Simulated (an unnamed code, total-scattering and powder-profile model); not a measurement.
**Local structure from G(r)**

The sample is crystalline Li3Cr. G(r) = 4πr[ρ(r) − ρ₀] is calculated in real space: each pair gives a Gaussian of variance (Ui + Uj)(1 − δ₂/r² + Qbroad²r²) and weight bi bj/⟨b⟩², damped by exp(−(Qdamp r)²/2) and cut at Qmax. Settings: X-ray weights (bi = Z), Uiso Cr 0.0054, Li 0.0084 Å², Qmax 27 Å⁻¹, Qdamp 0.045 Å⁻¹, Qbroad 0.01 Å⁻¹, δ₂ 1 Å², r up to 10.0 Å.

r in Å, G in Å⁻²: 0.90 -0.8, 1.00 -1.0, 1.10 -0.9, 1.20 -1.2, 1.30 -1.1, 1.40 -1.3, 1.50 -1.4, 1.60 -1.4, 1.70 -1.6, 1.80 -1.5, 1.90 -1.8, 2.00 -1.7, 2.10 -2.0, 2.20 -1.9, 2.30 -1.4, 2.40 3.4, 2.50 16.1, 2.60 19.0, 2.70 8.9, 2.80 1.9, 2.90 -0.9, 3.00 -2.1, 3.10 -2.4, 3.20 -2.8, 3.30 -2.9, 3.40 -3.0, 3.50 -2.8, 3.60 -1.8, 3.70 -0.5, 3.80 -0.7, 3.90 -2.0, 4.00 -3.1, 4.10 -3.4, 4.20 -2.8, 4.30 1.9, 4.40 9.6, 4.50 9.9, 4.60 3.3, 4.70 -1.5, 4.80 -2.9, 4.90 -2.4, 5.00 1.4, 5.10 5.4, 5.20 2.8, 5.30 -1.9, 5.40 -2.2, 5.50 -0.9, 5.60 -0.9, 5.70 -1.0, 5.80 -0.8, 5.90 -2.1, 6.00 -4.0, 6.10 -4.8, 6.20 -4.4, 6.30 -3.6, 6.40 -3.1, 6.50 -2.0, 6.60 2.1, 6.70 10.0, 6.80 12.1, 6.90 4.7, 7.00 -1.0, 7.10 -2.5, 7.20 -4.2, 7.30 -5.4, 7.40 -5.7, 7.50 -3.9, 7.60 0.4, 7.70 2.1, 7.80 -1.5, 7.90 -4.5, 8.00 -3.9, 8.10 -2.3, 8.20 -1.0, 8.30 0.4, 8.40 1.4, 8.50 0.1, 8.60 -2.8, 8.70 -4.0, 8.80 -2.3, 8.90 -1.4, 9.00 -1.8, 9.10 2.6, 9.20 8.1, 9.30 4.6, 9.40 -2.7, 9.50 -5.9, 9.60 -6.2, 9.70 -5.5, 9.80 -3.7, 9.90 -1.9, 10.00 1.3

Q: Which pairs make the first peaks, at what distances and how many?

| maximum (Å) | G (Å⁻²) | heaviest pairs near it |
| --- | --- | --- |
| 2.57 | 20.1 | Cr–Cr 2.558 Å, 6 per Cr on average |
| 3.74 | -0.3 | Cr–Li 3.741 Å, 6 per Cr on average |

Weights bi bj/⟨b⟩² an atom pair: Cr–Cr 8.46, Cr–Li 1.06, Li–Li 0.13.

Further pairs under 3.3 Å, not among the heaviest above: Li–Li 2.558 Å, 6 per Li; Cr–Li 2.730 Å, 6 per Cr; Li–Li 2.993 Å, 4 per Li.

Below the shortest distance G follows −4πρ₀r with ρ₀ = 0.0720 Å⁻³, a slope of -0.905 Å⁻³. The cut at Qmax adds ripples of period 2π/Qmax = 0.23 Å.

The structure:

Space group P-6m2 (no. 187), a = 2.5579 Å, c = 9.7983 Å.

| site | atom | x | y | z |
| --- | --- | --- | --- | --- |
| 1a | Cr | 0 | 0 | 0 |
| 2h | Li | 1/3 | 2/3 | 0.7657 |
| 1b | Li | 0 | 0 | 1/2 |

The structure is made up (other elements in a known structure type) and was relaxed with DFT (PBEsol) in that symmetry; it need not be stable.

Run time: 46 s on 4 threads of Intel Xeon Platinum 8259CL at 2.50GHz (Skylake/Cascade Lake), shared host (unnamed code, cell relaxation, PBEsol, spin-polarised, Li3Cr, 4 atoms, k-mesh 11×11×3, cutoff 420 eV).

[A formula made up here can match a known compound.]
